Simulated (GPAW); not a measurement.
# Magnetic state of free-standing triangular Ti monolayer, spacing 3.069 A from several starts

Wanted: the moments of free-standing triangular Ti monolayer, spacing 3.069 A and the energy of each order that was tried.

Main program and level: GPAW 26.7.0; LDA; plane waves with GPAW's PAW setups, scalar-relativistic.

**1. The structure**

The cell holds 1 atom: 1 Ti. Cell: a = 3.069 Å, b = 3.069 Å, c = 14.000 Å, α = 90.0°, β = 90.0°, γ = 120.0°. model lattice. Vacuum lies along c.

**2. Start 1: ferro +**

The parallel start comes first: it fits the smallest cell, keeps the most symmetry and shows whether parallel moments form.

Contents of order1.py:

```python
import json
import numpy as np
from ase import Atoms
from ase.parallel import paropen, parprint
from gpaw import GPAW

atoms = Atoms(['Ti'],
    cell=[[3.069, 0.0, 0.0],
         [-1.5345, 2.657832, 0.0],
         [0.0, 0.0, 14.0]],
    scaled_positions=[[0.0, 0.0, 0.5]],
    pbc=True,
    magmoms=[1.0])
atoms.calc = GPAW(mode={'name': 'pw', 'ecut': 550},
    xc='LDA',
    kpts={'size': (10, 10, 1), 'gamma': True},
    occupations={'name': 'fermi-dirac', 'width': 0.1},
    convergence={'density': 1e-05, 'energy': 1e-05},
    maxiter=200,
    symmetry={'tolerance': 1e-4},
    txt='order1.txt')
e = atoms.get_potential_energy(force_consistent=True)
res = {'free_energy': e, 'energy_sigma0': atoms.get_potential_energy(), 'fermi_energy': atoms.calc.get_fermi_level()}
res['moments'] = atoms.get_magnetic_moments().tolist()
res['total'] = atoms.get_magnetic_moment()
parprint('site moments (muB):', np.round(res['moments'], 3))
parprint(f"total moment: {res['total']:.3f} muB")
parprint(f'free energy: {e:.6f} eV')
atoms.calc.write('order1.gpw')
with paropen('results.json', 'w') as f:
    json.dump(res, f)
```

Launch:

```bash
$ OMP_NUM_THREADS=1 mpirun -n 2 gpaw python order1.py > order1.log
```

The program printed:

```text
site moments (muB): [1.166]
total moment: 2.148 muB
free energy: -4.871971 eV

--- order1.txt ---
Input parameters:
  mode=PW(ecut=550),
  convergence={'density': 1e-05, 'energy': 1e-05},
  kpts=MonkhorstPack(size=(10, 10, 1), gamma=True),
  maxiter=200,
  occupations=Occupations(name='fermi-dirac', width=0.1),
  symmetry=Symmetry(tolerance=0.0001),
  xc=XC(name='LDA')

Diagonalizing LCAO Hamiltonian
Converting LCAO to pw mode

       Ti

Atoms  # Å, Bohr magnetons
|   | symbol |        x |        y |        z |    initial magnetic moments |
|---|--------|----------|----------|----------|-----------------------------|
| 0 |     Ti | 0.000000 | 0.000000 | 7.000000 | ( 0.0000,  0.0000,  1.0000) |

Unit cell  # Å
| periodic |         x |        y |         z |   lengths |     angles |
|----------|-----------|----------|-----------|-----------|------------|
|      yes |  3.069000 | 0.000000 |  0.000000 |  3.069000 |  90.000000 |
|      yes | -1.534500 | 2.657832 |  0.000000 |  3.069000 |  90.000000 |
|      yes |  0.000000 | 0.000000 | 14.000000 | 14.000000 | 120.000000 |

Number of symmetries: 24

BZ-sampling:
  Number of BZ points: 100
  Number of IBZ points: 14

  Monkhorst-Pack size: [10, 10, 1]
  Monkhorst-Pack shift: [0.05, 0.05, 0.0]

K-points  # in reciprocal-cell coordinates
|     |                                coordinates |     weight |
|-----|--------------------------------------------|------------|
|   0 | (  0.00000000,   0.00000000,   0.00000000) | 0.01000000 |
|   1 | (  0.10000000,   0.00000000,   0.00000000) | 0.06000000 |
|   2 | (  0.20000000,  -0.10000000,   0.00000000) | 0.06000000 |
|   3 | (  0.20000000,   0.00000000,   0.00000000) | 0.06000000 |
|   4 | (  0.30000000,  -0.10000000,   0.00000000) | 0.12000000 |
|   5 | (  0.30000000,   0.00000000,   0.00000000) | 0.06000000 |
|   6 | (  0.40000000,  -0.20000000,   0.00000000) | 0.06000000 |
|   7 | (  0.40000000,  -0.10000000,   0.00000000) | 0.12000000 |
|   8 | (  0.40000000,   0.00000000,   0.00000000) | 0.06000000 |
|   9 | (  0.40000000,   0.30000000,   0.00000000) | 0.06000000 |
| ... |                                            |            |
|  13 | (  0.50000000,   0.50000000,   0.00000000) | 0.03000000 |

Plane wave coefficients: 3366
Cutoff: 550.0 eV

Spin-components: 2 (collinear spins)
Bands:           12
Projectors:      6
Spin-degeneracy: 1
Datatype:        complex128

Parallelization:
  kpt:    2
  domain: 1
  band:   1

Density:
  Valence electrons: 12.0
  Components: 2
  Grid points: [18 18 80]
  Charge: 0.0  # |e|

Potential:
  Grid points: [18 18 80]

species:
  Ti:
    name:    Titanium
    Z:       22.0
    valence: 12
    core:    10
    charge:  0.0  # [|e|]
    compensation charges:
      type: gauss
      rc: 0.38  # [Å]
      lmax: 2
    cutoffs:
      filter: 2.23  # [Å]
      core: 1.02  # [Å]
    projectors
    | kind |    occ | energy [eV] | rcut [Å] |
    |------|--------|-------------|----------|
    |   3s |  2.000 |     -62.257 |    1.270 |
    |   4s |  2.000 |      -4.593 |    1.270 |
    |   3p |  6.000 |     -38.791 |    1.058 |
    |   4p |  0.000 |      -1.536 |    1.058 |
    |   3d |  2.000 |      -4.463 |    1.058 |
    |    d |        |      22.748 |    1.058 |

    Using partial waves for Ti as LCAO basis

Reference energy: -23173.949059  # eV

eigensolver:
  PPCG
  Converge bands: occupied
  niter=2

density mixing:
  MSR1-Mixer
  Pratt-step length: 0.05
  Maximum mixing coefficient: 0.75
  Old densities: 10
  SVD Regularization: 0.005
  Good broyden scale: 1.0
  Trust region scale: 1.0
  Backstep threshold: 4.0
  History deletion threshold: 6.0
  Fourier metric: weight=20.0, sigma=0.015

occupation numbers:
  Fermi-Dirac:
    width: 0.1000  # eV

poisson solver:
  ecut: 4400.0  # eV

xc functional:
  name: None

convergence criteria:
- Maximum integral of absolute [dens]ity change: 1e-05 electrons / valence electron
- Maximum [total energy] change in last 3 cyles: 1e-05 eV / valence electron
- Maximum integral of absolute [eigenst]ate change: 4e-08 eV^2 / valence electron
maximum number of iterations: 200

SCF iterations
|iter     |      energy | eigst |  dens |  magmom |
|---------|-------------|-------|-------|---------|
|iter:   1|       0s |   -5.087806 | -0.15 |       |  +1.0039|
|iter:   2|       0s |   -5.011671 | -2.24 | -0.92 |  +1.0142|
|iter:   3|       1s |   -4.770123 | -1.26 | -0.96 |  +1.2334|
|iter:   4|       2s |   -4.789176 | -2.04 | -1.42 |  +1.3851|
|iter:   5|       3s |   -4.790807 | -2.55 | -1.51 |  +1.4487|
|iter:   6|       3s |   -4.812788 | -3.28 | -1.60 |  +1.6970|
|iter:   7|       4s |   -4.830610 | -3.19 | -1.73 |  +2.0132|
|iter:   8|       5s |   -4.833175 | -3.94 | -1.99 |  +2.0596|
|iter:   9|       6s |   -4.834649 | -4.35 | -2.38 |  +2.2025|
|iter:  10|       7s |   -4.834373 | -4.81 | -2.43 |  +2.1257|
|iter:  11|       7s |   -4.834446 | -5.98 | -2.94 |  +2.1378|
|iter:  12|       8s |   -4.834517 | -6.54 | -3.25 |  +2.1463|
|iter:  13|       9s |   -4.834523c| -7.34 | -4.17 |  +2.1475|
|iter:  14|       9s |   -4.834523c| -7.75c| -5.04c|  +2.1475|

Converged in 14 steps
Energy contributions relative to reference atoms: (reference = -23173.949059)

Energy contributions:
  Kinetic:          -1.073021
  Coulomb:           1.238111
  Zero:             -0.090140
  External:          0.000000
  Xc:               -4.872026
  Entropy:          -0.074896
  Spinorbit:         0.000000
  ----------------------------
  Free energy:      -4.871971
  Extrapolated:     -4.834523

dipole moment: (-4.881445, -8.454911, 0.000000)  # |e|*Ang

Total magnetic moment: (0.000000, 0.000000, 2.147513)

Local magnetic moments
|        x |        y |        z |
|----------|----------|----------|
| 0.000000 | 0.000000 | 1.166317 |  # Ti   0

Fermi level: -2.108
Eigenvalues  # (at kpt = [0.000, 0.000, 0.000])
| band index |      eig [eV] | occ [0-1] |      eig [eV] | occ [0-1] |
|------------|---------------|-----------|---------------|-----------|
|          0 |       -59.339 |     1.000 |       -58.099 |     1.000 |
|          1 |       -36.160 |     1.000 |       -34.872 |     1.000 |
|          2 |       -35.602 |     1.000 |       -34.382 |     1.000 |
|          3 |       -35.602 |     1.000 |       -34.382 |     1.000 |
|          4 |        -6.482 |     1.000 |        -5.411 |     1.000 |
|          5 |        -2.859 |     0.999 |        -1.715 |     0.019 |
|          6 |        -2.276 |     0.843 |        -1.343 |     0.000 |
|          7 |        -1.858 |     0.076 |        -0.683 |     0.000 |
|          8 |        -1.858 |     0.076 |        -0.683 |     0.000 |
|          9 |        -0.907 |     0.000 |         0.415 |     0.000 |
|         10 |        -0.907 |     0.000 |         0.415 |     0.000 |
|         11 |         1.492 |     0.000 |         1.728 |     0.000 |

No gap
No difference between direct/indirect transitions
```

The job ended after 13 s (2 MPI ranks of Arm Neoverse V2, shared host; peak memory 0.42 GiB).

Numbers from this step:

| Quantity | Value |
| --- | --- |
| magnetization | 2.148 μB |
| final state | ferromagnetic |
| largest moment | 1.166 μB |

After 14 cycles the largest moment stands at 1.17 μB.

**3. Run 2 (antiferro q=(0,1/2,0) +-)**

Reversing part of the moments tests the sign of the couplings between them.

The cell is doubled to 2 atoms to hold this order. Its mesh is chosen so that both cells sample the same points.

order2.py is the script of step 2 with these lines changed:

```diff
@@ -6,12 +6,13 @@
 
-atoms = Atoms(['Ti'],
+atoms = Atoms(['Ti', 'Ti'],
     cell=[[3.069, 0.0, 0.0],
-         [-1.5345, 2.657832, 0.0],
+         [-3.069, 5.315664, 0.0],
          [0.0, 0.0, 14.0]],
-    scaled_positions=[[0.0, 0.0, 0.5]],
+    scaled_positions=[[0.0, 0.0, 0.5],
+         [0.0, 0.5, 0.5]],
     pbc=True,
-    magmoms=[1.0])
+    magmoms=[1.0, -1.0])
 atoms.calc = GPAW(mode={'name': 'pw', 'ecut': 550},
     xc='LDA',
-    kpts={'size': (10, 10, 1), 'gamma': True},
+    kpts={'size': (10, 5, 1), 'gamma': True},
     occupations={'name': 'fermi-dirac', 'width': 0.1},
@@ -20,3 +21,3 @@
     symmetry={'tolerance': 1e-4},
-    txt='order1.txt')
+    txt='order2.txt')
 e = atoms.get_potential_energy(force_consistent=True)
@@ -28,3 +29,3 @@
 parprint(f'free energy: {e:.6f} eV')
-atoms.calc.write('order1.gpw')
+atoms.calc.write('order2.gpw')
 with paropen('results.json', 'w') as f:
```

Launch:

```bash
$ OMP_NUM_THREADS=1 mpirun -n 2 gpaw python order2.py > order2.log
```

The program printed:

```text
site moments (muB): [ 0.732 -0.732]
total moment: -0.000 muB
free energy: -9.555377 eV

--- order2.txt ---
Input parameters:
  mode=PW(ecut=550),
  convergence={'density': 1e-05, 'energy': 1e-05},
  kpts=MonkhorstPack(size=(10, 5, 1), gamma=True),
  maxiter=200,
  occupations=Occupations(name='fermi-dirac', width=0.1),
  symmetry=Symmetry(tolerance=0.0001),
  xc=XC(name='LDA')

Diagonalizing LCAO Hamiltonian
Converting LCAO to pw mode

         Ti
           Ti

Atoms  # Å, Bohr magnetons
|   | symbol |         x |        y |        z |    initial magnetic moments |
|---|--------|-----------|----------|----------|-----------------------------|
| 0 |     Ti |  0.000000 | 0.000000 | 7.000000 | ( 0.0000,  0.0000,  1.0000) |
| 1 |     Ti | -1.534500 | 2.657832 | 7.000000 | ( 0.0000,  0.0000, -1.0000) |

Unit cell  # Å
| periodic |         x |        y |         z |   lengths |     angles |
|----------|-----------|----------|-----------|-----------|------------|
|      yes |  3.069000 | 0.000000 |  0.000000 |  3.069000 |  90.000000 |
|      yes | -3.069000 | 5.315664 |  0.000000 |  6.138000 |  90.000000 |
|      yes |  0.000000 | 0.000000 | 14.000000 | 14.000000 | 120.000000 |

Number of symmetries: 4

BZ-sampling:
  Number of BZ points: 50
  Number of IBZ points: 26

  Monkhorst-Pack size: [10, 5, 1]
  Monkhorst-Pack shift: [0.05, 0.0, 0.0]

Plane wave coefficients: 6722
Cutoff: 550.0 eV

Spin-components: 2 (collinear spins)
Bands:           19
Projectors:      12
Spin-degeneracy: 1
Datatype:        complex128

Parallelization:
  kpt:    2
  domain: 1
  band:   1

Density:
  Valence electrons: 24.0
  Components: 2
  Grid points: [18 35 80]
  Charge: 0.0  # |e|

Potential:
  Grid points: [18 35 80]

[... setups left out ...]
Reference energy: -46347.898119  # eV

eigensolver:
  PPCG
  Converge bands: occupied
  niter=2

density mixing:
  MSR1-Mixer
  Pratt-step length: 0.05
  Maximum mixing coefficient: 0.75
  Old densities: 10
  SVD Regularization: 0.005
  Good broyden scale: 1.0
  Trust region scale: 1.0
  Backstep threshold: 4.0
  History deletion threshold: 6.0
  Fourier metric: weight=20.0, sigma=0.015

occupation numbers:
  Fermi-Dirac:
    width: 0.1000  # eV

poisson solver:
  ecut: 4400.0  # eV

xc functional:
  name: None

convergence criteria:
- Maximum integral of absolute [dens]ity change: 1e-05 electrons / valence electron
- Maximum [total energy] change in last 3 cyles: 1e-05 eV / valence electron
- Maximum integral of absolute [eigenst]ate change: 4e-08 eV^2 / valence electron
maximum number of iterations: 200

SCF iterations
|iter     |      energy | eigst |  dens |  magmom |
|---------|-------------|-------|-------|---------|
|iter:   1|       0s |  -10.062681 | -0.16 |       |  +0.0000|
|iter:   2|       4s |   -9.907990 | -1.87 | -0.95 |  +0.0000|
|iter:   3|       8s |   -9.434247 | -1.04 | -1.00 |  +0.0001|
|iter:   4|      13s |   -9.404146 | -1.29 | -1.56 |  -0.0008|
|iter:   5|      17s |   -9.409747 | -2.20 | -1.76 |  +0.0044|
|iter:   6|      22s |   -9.402874 | -2.87 | -1.69 |  -0.0015|
|iter:   7|      26s |   -9.405087 | -3.48 | -1.96 |  +0.0006|
|iter:   8|      30s |   -9.406514 | -3.92 | -2.32 |  -0.0000|
|iter:   9|      35s |   -9.407152 | -4.56 | -2.74 |  -0.0001|
|iter:  10|      39s |   -9.407858 | -4.62 | -2.88 |  -0.0000|
|iter:  11|      44s |   -9.408728 | -4.35 | -2.99 |  +0.0000|
|iter:  12|      48s |   -9.409492 | -4.38 | -3.08 |  -0.0002|
|iter:  13|      53s |   -9.409552 | -5.16 | -3.13 |  -0.0001|
|iter:  14|      57s |   -9.409500c| -5.70 | -3.55 |  -0.0001|
|iter:  15|      61s |   -9.409517c| -6.28 | -4.02 |  -0.0001|
|iter:  16|      66s |   -9.409555c| -6.34 | -4.33 |  -0.0001|
|iter:  17|      70s |   -9.409545c| -7.13 | -4.85 |  -0.0001|
|iter:  18|      72s |   -9.409554c| -7.32 | -5.05c|  -0.0002|
|iter:  19|      75s |   -9.409554c| -7.72c| -5.58c|  -0.0002|

Converged in 19 steps
Energy contributions relative to reference atoms: (reference = -46347.898119)

Energy contributions:
  Kinetic:          -5.296129
  Coulomb:           5.164439
  Zero:             -0.184798
  External:          0.000000
  Xc:               -8.947245
  Entropy:          -0.291645
  Spinorbit:         0.000000
  ----------------------------
  Free energy:      -9.555377
  Extrapolated:     -9.409554

dipole moment: (-9.763083, -16.910158, 0.000001)  # |e|*Ang

Total magnetic moment: (0.000000, 0.000000, -0.000184)

Local magnetic moments
|        x |        y |         z |
|----------|----------|-----------|
| 0.000000 | 0.000000 |  0.731804 |  # Ti   0
| 0.000000 | 0.000000 | -0.731895 |  # Ti   1

Fermi level: -2.085
Eigenvalues  # (at kpt = [0.000, 0.000, 0.000])
| band index |      eig [eV] | occ [0-1] |      eig [eV] | occ [0-1] |
|------------|---------------|-----------|---------------|-----------|
|          0 |       -58.998 |     1.000 |       -58.998 |     1.000 |
|        ... |               |           |               |           |
|          4 |       -35.385 |     1.000 |       -35.385 |     1.000 |
|          5 |       -34.981 |     1.000 |       -34.981 |     1.000 |
|          6 |       -34.684 |     1.000 |       -34.684 |     1.000 |
|          7 |       -34.573 |     1.000 |       -34.573 |     1.000 |
|          8 |        -5.928 |     1.000 |        -5.928 |     1.000 |
|          9 |        -3.458 |     1.000 |        -3.458 |     1.000 |
|         10 |        -2.535 |     0.989 |        -2.535 |     0.989 |
|         11 |        -2.260 |     0.851 |        -2.260 |     0.851 |
|         12 |        -1.785 |     0.047 |        -1.785 |     0.047 |
|         13 |        -1.294 |     0.000 |        -1.294 |     0.000 |
|         14 |        -1.189 |     0.000 |        -1.189 |     0.000 |
|         15 |        -0.921 |     0.000 |        -0.922 |     0.000 |
|         16 |        -0.793 |     0.000 |        -0.793 |     0.000 |
|         17 |        -0.539 |     0.000 |        -0.539 |     0.000 |
|         18 |        -0.099 |     0.000 |        -0.099 |     0.000 |

No gap
No difference between direct/indirect transitions
```

It took 83 s on 2 MPI ranks; peak memory 0.65 GiB.

Numbers from this step:

* magnetization: 0 μB
* final state: antiferromagnetic
* largest moment: 0.7319 μB

It lies 94.3 meV a seeded atom over the first start, and its largest moment is 0.732 μB against 1.17 μB.

**4. Order 3, typed as no spin polarisation**

This run holds no moments, which gives a state to set the others against.

Contents of nospin.py:

```python
import json
import numpy as np
from ase import Atoms
from ase.parallel import paropen, parprint
from gpaw import GPAW

atoms = Atoms(['Ti'],
    cell=[[3.069, 0.0, 0.0],
         [-1.5345, 2.657832, 0.0],
         [0.0, 0.0, 14.0]],
    scaled_positions=[[0.0, 0.0, 0.5]],
    pbc=True)
atoms.calc = GPAW(mode={'name': 'pw', 'ecut': 550},
    xc='LDA',
    kpts={'size': (10, 10, 1), 'gamma': True},
    occupations={'name': 'fermi-dirac', 'width': 0.1},
    convergence={'density': 1e-05, 'energy': 1e-05},
    maxiter=200,
    symmetry={'tolerance': 1e-4},
    txt='nospin.txt')
e = atoms.get_potential_energy(force_consistent=True)
res = {'free_energy': e, 'energy_sigma0': atoms.get_potential_energy(), 'fermi_energy': atoms.calc.get_fermi_level()}
parprint(f'free energy: {e:.6f} eV')
atoms.calc.write('nospin.gpw')
with paropen('results.json', 'w') as f:
    json.dump(res, f)
```

Launch:

```bash
$ OMP_NUM_THREADS=1 mpirun -n 2 gpaw python nospin.py > nospin.log
```

The program printed:

```text
free energy: -4.767534 eV

--- nospin.txt ---
Input parameters:
  mode=PW(ecut=550),
  convergence={'density': 1e-05, 'energy': 1e-05},
  kpts=MonkhorstPack(size=(10, 10, 1), gamma=True),
  maxiter=200,
  occupations=Occupations(name='fermi-dirac', width=0.1),
  symmetry=Symmetry(tolerance=0.0001),
  xc=XC(name='LDA')

Diagonalizing LCAO Hamiltonian
Converting LCAO to pw mode

       Ti

Atoms  # Å, Bohr magnetons
[...]
|------------|---------------|-----------|
|          0 |       -58.748 |     2.000 |
|          1 |       -35.480 |     2.000 |
|          2 |       -35.049 |     2.000 |
|          3 |       -35.049 |     2.000 |
|          4 |        -5.938 |     2.000 |
[...]
|          8 |        -1.320 |     0.001 |
|          9 |        -0.237 |     0.000 |
|         10 |        -0.237 |     0.000 |
|         11 |         1.607 |     0.000 |

No gap
No difference between direct/indirect transitions

[key lines of the parts left out:]
Free energy:      -4.767534
Converged in 13 steps
dipole moment: (-4.885415, -8.461787, 0.000000)  # |e|*Ang
Fermi level: -2.102
```

Run time: 6.8 s. Hardware: 2 MPI ranks; peak memory 0.36 GiB; 13 s of CPU time.

This step gave:

- final state: non-magnetic (no spin polarisation)

It lies 104 meV a seeded atom over the first start.

[end of part 1 of 2]

[Logs and program files are shortened in this print: banners, set-up blocks, solver, clock and traceback lines can be left out without a mark of their own.]

[Logs are printed without paths, hosts, clocks, repeated set-up lines and the standing remarks that a program may print on its own settings, such as how far it seeks lower states.]

[Hosts, paths, dates, database ids (printed as entryN), source tags and the programs' standing remarks are cut or masked in the printed files.]

[Where a cell is said to come from a database of computed structures, the database is the Materials Project.]
